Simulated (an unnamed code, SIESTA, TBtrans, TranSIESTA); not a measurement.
## Green-function transport: Pb chain with one Ti atom in line (relaxed at zero bias, lead layers held)

A study of how the conductance of Pb chain with one Ti atom in line (relaxed at zero bias, lead layers held) changes with the level of theory. The current runs along the third cell vector; the first and last atoms are layers of the leads.

Main program and level: SIESTA 5.4.2, the unnamed code, TranSIESTA 5.4.2 and TBtrans 5.4.2; PBE, numerical atomic orbitals (DZP), PseudoDojo norm-conserving files converted to PSML; other levels are named step by step, in the first sound run; inputs show where later runs differ.

## (1) The structure

The cell holds 11 atoms: 10 Pb and 1 Ti. Cell: a = 9.000 Å, b = 9.000 Å, c = 31.158 Å, α = 90.0°, β = 90.0°, γ = 90.0°. Regions: left electrode layer, 3 atoms (3 Pb); scattering region, 5 atoms (4 Pb and 1 Ti); right electrode layer, 3 atoms (3 Pb). Vacuum lies along a and b. The structure's axis is c.

Structure file:

```cif
data_structure
_symmetry_space_group_name_H-M 'P 1'
_symmetry_Int_Tables_number 1
_cell_length_a 9.0000
_cell_length_b 9.0000
_cell_length_c 31.1578
_cell_angle_alpha 90.000
_cell_angle_beta 90.000
_cell_angle_gamma 90.000
_cell_volume 2523.78
loop_
_atom_site_label
_atom_site_type_symbol
_atom_site_fract_x
_atom_site_fract_y
_atom_site_fract_z
_atom_site_occupancy
Pb1 Pb 0.50000 0.50000 0.04654 1
Pb2 Pb 0.50000 0.50000 0.13961 1
Pb3 Pb 0.50000 0.50000 0.23269 1
Pb4 Pb 0.50000 0.50000 0.32576 1
Pb5 Pb 0.50000 0.50000 0.41884 1
Ti6 Ti 0.50000 0.50000 0.50000 1
Pb7 Pb 0.50000 0.50000 0.58116 1
Pb8 Pb 0.50000 0.50000 0.67424 1
Pb9 Pb 0.50000 0.50000 0.76731 1
Pb10 Pb 0.50000 0.50000 0.86039 1
Pb11 Pb 0.50000 0.50000 0.95346 1
```

## (2) Relaxation with the leads held

The cell was put together by a script, and a conductance hangs on how the channel binds, so the channel relaxes first, in a cell of fixed length. The input lists the atoms that are held; the electrode layers are among them, since they must match the electrode run.

RELAX.fdf

```
SystemLabel RELAX
NumberOfAtoms 11
NumberOfSpecies 2
%block ChemicalSpeciesLabel
  1 82 Pb
  2 22 Ti
%endblock ChemicalSpeciesLabel
LatticeConstant 1.0 Ang
%block LatticeVectors
  9.000000 0.000000 0.000000
  0.000000 9.000000 0.000000
  0.000000 0.000000 31.157800
%endblock LatticeVectors
AtomicCoordinatesFormat Ang
%block AtomicCoordinatesAndAtomicSpecies
  4.500000 4.500000 1.450000 1
  4.500000 4.500000 4.350000 1
  4.500000 4.500000 7.250000 1
  4.500000 4.500000 10.150000 1
  4.500000 4.500000 13.050000 1
  4.500000 4.500000 15.578900 2
  4.500000 4.500000 18.107800 1
  4.500000 4.500000 21.007800 1
  4.500000 4.500000 23.907800 1
  4.500000 4.500000 26.807800 1
  4.500000 4.500000 29.707800 1
%endblock AtomicCoordinatesAndAtomicSpecies
XC.Functional GGA
XC.Authors PBE
PAO.BasisSize DZP
PAO.EnergyShift 0.01 Ry
PAO.SplitNorm 0.15
Mesh.Cutoff 300 Ry
ElectronicTemperature 800 K
Spin non-polarized
MaxSCFIterations 100
SCF.MustConverge false
SCF.DM.Tolerance 0.0002
SCF.H.Tolerance 0.002 eV
SCF.Mixer.Method Pulay
SCF.Mixer.Weight 0.1
SCF.Mixer.History 10
WriteMullikenPop 1
%block kgrid.MonkhorstPack
  1 0 0 0.0
  0 1 0 0.0
  0 0 3 0.0
%endblock kgrid.MonkhorstPack
MD.TypeOfRun Broyden
MD.Steps 40
MD.MaxForceTol 0.05 eV/Ang
MD.MaxDispl 0.15 Ang
Geometry.Must.Converge false
WriteForces true
WriteMDXmol true
%block Geometry.Constraints
  atom [1 -- 3]
  atom [9 -- 11]
%endblock Geometry.Constraints
```

Started as:

```sh
OMP_NUM_THREADS=1 mpirun -n 4 siesta RELAX.fdf > relax.out
```

What it wrote:

```text
[set-up: chosen lines alone; mixer, timer, moment and ruler lines and repeats of a warning are left out throughout]
                           *  WELCOME TO SIESTA  *
reinit: Reading from file RELAX.fdf
reinit: System Label: RELAX
Semicore shell(s) with 10 electrons included in the valence for Pb
Semicore shell(s) with  8 electrons included in the valence for Ti
%block PAO.Basis                 # Define Basis set
# WARNING: This information might be incomplete!
Pb                    4                    # Species label, number of l-shells
 n=6   0   2                         # n, l, Nzeta
   5.458      3.944
   1.000      1.000
 n=6   1   2                         # n, l, Nzeta
   7.641      5.652
   1.000      1.000
 n=5   2   1                         # n, l, Nzeta
   3.677
   1.000
 n=6   2   1                         # n, l, Nzeta
   7.641
   1.000
Ti                    5                    # Species label, number of l-shells
 n=3   0   1                         # n, l, Nzeta
   2.839
   1.000
 n=4   0   2                         # n, l, Nzeta
   7.610      5.692
   1.000      1.000
 n=3   1   1                         # n, l, Nzeta
   3.183
   1.000
 n=4   1   1                         # n, l, Nzeta
   7.610
   1.000
 n=3   2   2                         # n, l, Nzeta
   5.233      3.462
   1.000      1.000
%endblock PAO.Basis
siesta: System type = chain
initatomlists: Number of atoms, orbitals, and projectors:     11   199   198
redata: Spin configuration                          = none
redata: Mesh Cutoff                                 =   300.0000 Ry
redata: Max. number of SCF Iter                     =      100
Total number of electrons:   152.000000
siesta: k-grid: Number of k-points = 2
  [ 1 -- 3 ]
  [ 9 -- 11 ]
                        Begin Broyden opt. move =      0
Attempting to read DM from file... Failed...
InitMesh: MESH = 96 x 96 x 360 = 3317760
InitMesh: Mesh cutoff (required, used) =   300.000   314.456 Ry
[...]
iscf     Eharris(eV)        E_KS(eV)     FreeEng(eV)     dDmax    Ef(eV) dHmax(eV)
   scf:    1   -20723.497497   -20729.338576   -20729.540682  1.699992 -3.203330 18.707859
   scf:    2   -20567.512529   -20688.473321   -20688.726229  1.508875 -3.486437 40.319910
   scf:    3   -20710.753816   -20734.211606   -20734.439490  1.427534 -3.332965 10.002410
   scf:    4   -20737.285565   -20736.238836   -20736.483272  0.076715 -3.396567  5.791968
   scf:    5   -20735.197522   -20736.531098   -20736.826492  0.231996 -3.525590  3.868513
   scf:    6   -20737.329125   -20737.138511   -20737.468146  0.340285 -3.689914  0.619785
   scf:    7   -20737.180809   -20737.173434   -20737.496925  0.025762 -3.691002  0.448472
   scf:    8   -20736.732769   -20737.040065   -20737.383196  0.056723 -3.708326  2.380754
   scf:    9   -20737.002003   -20737.021314   -20737.365520  0.003959 -3.709023  2.536449
   scf:   10   -20735.623166   -20736.828937   -20737.113233  0.172358 -3.666811  4.231286
   scf:   11   -20736.886535   -20736.858032   -20737.143539  0.002304 -3.666710  4.067344
   scf:   12   -20736.721769   -20737.134218   -20737.463670  0.111788 -3.676246  1.495047
[... 107 or more further cycles, with the geometry moves between them ...]
   scf:    5   -20735.759362   -20736.182424   -20736.454397  0.019265 -3.648185  7.191652
   scf:    6   -20737.496608   -20737.318968   -20737.640707  0.117795 -3.671316  0.692337
   scf:    7   -20737.280359   -20737.316250   -20737.646320  0.024995 -3.675634  0.506830
   scf:    8   -20737.303080   -20737.310106   -20737.641119  0.003657 -3.676111  0.689240
   scf:    9   -20737.326802   -20737.326498   -20737.651711  0.017782 -3.673045  0.147912
   scf:   10   -20737.318617   -20737.323868   -20737.646758  0.006558 -3.671833  0.485260
   scf:   11   -20737.319489   -20737.325181   -20737.652122  0.012925 -3.673893  0.067332
   scf:   12   -20737.325589   -20737.325389   -20737.652175  0.000551 -3.673822  0.047805
   scf:   13   -20737.326168   -20737.325805   -20737.652229  0.001116 -3.673676  0.000721
   scf:   14   -20737.325816   -20737.325811   -20737.652229  0.000061 -3.673704  0.002546
   scf:   15   -20737.325960   -20737.325886   -20737.652229  0.000224 -3.673674  0.006495
   scf:   16   -20737.325796   -20737.325842   -20737.652230  0.000148 -3.673697  0.000139
SCF Convergence by DM+H criterion
max |DM_out - DM_in|         :     0.0001479253
max |H_out - H_in|      (eV) :     0.0001391236
SCF cycle converged after 16 iterations
[...]
siesta: E_KS(eV) =           -20737.3258
[...]
Max    0.007530    constrained
[...]
outcoor: Relaxed atomic coordinates (Ang):
[...]
siesta: Final energy (eV):
siesta:  Band Struct. =   -2733.051564
siesta:       Kinetic =   10047.238170
siesta:       Hartree =   13073.708015
siesta:         Edftu =       0.000000
siesta:       Eso     =       0.000000
siesta:    Ext. field =       0.000000
siesta:         Exch. =   -5311.112056
siesta:         Corr. =    -355.934774
siesta:     Bulk bias =       0.000000
siesta:   Exch.-corr. =   -5667.046830
siesta:  Ion-electron =  -35585.773555
siesta:       Ion-ion =   -2605.451641
siesta:       Ekinion =       0.000000
siesta: D3 dispersion =       0.000000
siesta:         Total =  -20737.325842
siesta:         Fermi =      -3.673697
siesta: Atomic forces (eV/Ang):
siesta:      1   -0.000000    0.000000   -0.110561
siesta:      2    0.000000   -0.000000   -0.112112
siesta:      3   -0.000000   -0.000000   -0.025618
siesta:      4    0.000000    0.000000    0.000154
siesta:      5    0.000000    0.000000    0.007529
siesta:      6   -0.000000    0.000000    0.000000
siesta:      7   -0.000000   -0.000000   -0.007530
siesta:      8    0.000000    0.000000   -0.000153
siesta:      9    0.000000   -0.000000    0.025619
siesta:     10   -0.000000    0.000000    0.112112
siesta:     11    0.000000   -0.000000    0.110561
siesta: ----------------------------------------
siesta:    Tot   -0.000000    0.000000   -0.000000
[...]
WARNING: BASIS_ENTHALPY and BASIS_HARRIS_ENTHALPY files are deprecated. They will be removed in future releases.
[...]
Mulliken Atomic Populations:
Atom #   charge [q] valence [e]  Species
     1    -0.002806   14.002806  Pb
     2     0.007100   13.992900  Pb
     3     0.001683   13.998317  Pb
     4    -0.026719   14.026719  Pb
     5    -0.036944   14.036944  Pb
     6     0.115372   11.884628  Ti
     7    -0.036944   14.036944  Pb
     8    -0.026719   14.026719  Pb
     9     0.001683   13.998317  Pb
    10     0.007100   13.992900  Pb
    11    -0.002806   14.002806  Pb
--------------------
 Total     0.000000
[...]
Job completed
Job completed
```

Wall time 2.3 min (4 MPI ranks of Arm Neoverse V1, shared host); peak memory 1.3 GiB.

Step by step:

```csv
step,energy less that of the first step (eV)
1,0.0000
2,-0.0699
3,-0.1196
4,-0.1052
5,-0.1278
```

The atoms that moved most (Å):

```csv
atom,dx,dy,dz,length
Pb7,0.000,0.000,0.104,0.104
Pb5,0.000,0.000,-0.104,0.104
Pb8,0.000,0.000,0.017,0.017
Pb4,0.000,0.000,-0.017,0.017
```

Final coordinates:

```cif
data_structure
_symmetry_space_group_name_H-M 'P 1'
_symmetry_Int_Tables_number 1
_cell_length_a 9.0000
_cell_length_b 9.0000
_cell_length_c 31.1578
_cell_angle_alpha 90.000
_cell_angle_beta 90.000
_cell_angle_gamma 90.000
_cell_volume 2523.78
loop_
_atom_site_label
_atom_site_type_symbol
_atom_site_fract_x
_atom_site_fract_y
_atom_site_fract_z
_atom_site_occupancy
Pb1 Pb 0.50000 0.50000 0.04654 1
Pb2 Pb 0.50000 0.50000 0.13961 1
Pb3 Pb 0.50000 0.50000 0.23269 1
Pb4 Pb 0.50000 0.50000 0.32523 1
Pb5 Pb 0.50000 0.50000 0.41550 1
Ti6 Ti 0.50000 0.50000 0.50000 1
Pb7 Pb 0.50000 0.50000 0.58450 1
Pb8 Pb 0.50000 0.50000 0.67477 1
Pb9 Pb 0.50000 0.50000 0.76731 1
Pb10 Pb 0.50000 0.50000 0.86039 1
Pb11 Pb 0.50000 0.50000 0.95346 1
```

This step gave:

| Property | Result |
| --- | --- |
| free energy | -20737.6522 eV |
| Fermi energy | -3.674 eV |
| orbitals | 199 |
| largest force component on a free atom | 0.00753 eV/Å |
| geometry steps | 6 |

The path lists 5 of the run's 6 geometries; the energy of the last one is missing from the table. From the first geometry to the last the energy changes by -0.129 eV.

(Part 1 of 5 ends here.)

[Logs are printed without paths, hosts, clocks, repeated set-up lines and the standing remarks that a program may print on its own settings, such as how far it seeks lower states.]

[Hosts, paths, dates, database ids (printed as entryN), source tags and the programs' standing remarks are cut or masked in the printed files.]

[The hand estimate by Mott's formula is printed only where it lies within 25 % of the full integral.]
